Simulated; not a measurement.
# Calculated records

```cif
data_ru12pt11
_symmetry_space_group_name_H-M 'P 1'
_symmetry_Int_Tables_number 1
_cell_length_a 2.7731
_cell_length_b 2.7731
_cell_length_c 63.5633
_cell_angle_alpha 90.000
_cell_angle_beta 90.000
_cell_angle_gamma 120.000
_cell_volume 423.33
loop_
_atom_site_label
_atom_site_type_symbol
_atom_site_fract_x
_atom_site_fract_y
_atom_site_fract_z
_atom_site_occupancy
Pt1 Pt 0.00000 0.00000 0.11013 1
Pt2 Pt 0.33333 0.66667 0.14575 1
Pt3 Pt 0.66667 0.33333 0.18137 1
Pt4 Pt 0.00000 0.00000 0.21699 1
Pt5 Pt 0.33333 0.66667 0.25261 1
Pt6 Pt 0.66667 0.33333 0.28824 1
Pt7 Pt 0.00000 0.00000 0.32386 1
Pt8 Pt 0.33333 0.66667 0.35948 1
Pt9 Pt 0.66667 0.33333 0.39510 1
Pt10 Pt 0.00000 0.00000 0.43072 1
Pt11 Pt 0.33333 0.66667 0.46635 1
Ru12 Ru 0.33333 0.66667 0.53714 1
Ru13 Ru 0.66667 0.33333 0.56921 1
Ru14 Ru 0.33333 0.66667 0.60128 1
Ru15 Ru 0.66667 0.33333 0.63334 1
Ru16 Ru 0.33333 0.66667 0.66541 1
Ru17 Ru 0.66667 0.33333 0.69747 1
Ru18 Ru 0.33333 0.66667 0.72954 1
Ru19 Ru 0.66667 0.33333 0.76161 1
Ru20 Ru 0.33333 0.66667 0.79367 1
Ru21 Ru 0.66667 0.33333 0.82574 1
Ru22 Ru 0.33333 0.66667 0.85781 1
Ru23 Ru 0.66667 0.33333 0.88987 1
_calc_subject 'Pt(111) / 4.5 Å vacuum / Ru(0001): current against voltage'
_calc_method 'plane-wave DFT, PBE, PAW files; density and current solved under bias between two reservoirs (Landauer), atoms on ideal sites (and 1 further level or step)'
_calc_program 'unnamed code'
_calc_settings_of_one_run 'cutoff 420 eV, 8×8×1 k-mesh, Fermi-Dirac occupations, smearing width 0.1 eV, left face Pt(111), right face Ru(0001), gap 4.5 A, plane to plane'
_calc_cost '1 run, 12 min in all on 4 threads of Arm Neoverse V2, shared host (the runs of this entry)'
_calc_notes 'The program’s warnings: xc potential rough in thin density. Spin-orbit coupling is left out, which matters for Pt.'
_calc_conductance_at_0_v '1.7e14 S/m²'
_calc_current_density_at_minus_0p6_v '-9.61e13 A/m²'
_calc_current_density_at_minus_0p3_v '-5.37e13 A/m²'
_calc_current_density_at_0p3_v '5.68e13 A/m²'
_calc_current_density_at_0p6_v '1.19e14 A/m²'
_calc_voltage_drop_at_0p6_v '0.538 V'
```

[Logs are printed without paths, hosts, clocks, repeated set-up lines and the standing remarks that a program may print on its own settings, such as how far it seeks lower states.]

[Hosts, paths, dates, database ids (printed as entryN), source tags and the programs' standing remarks are cut or masked in the printed files.]
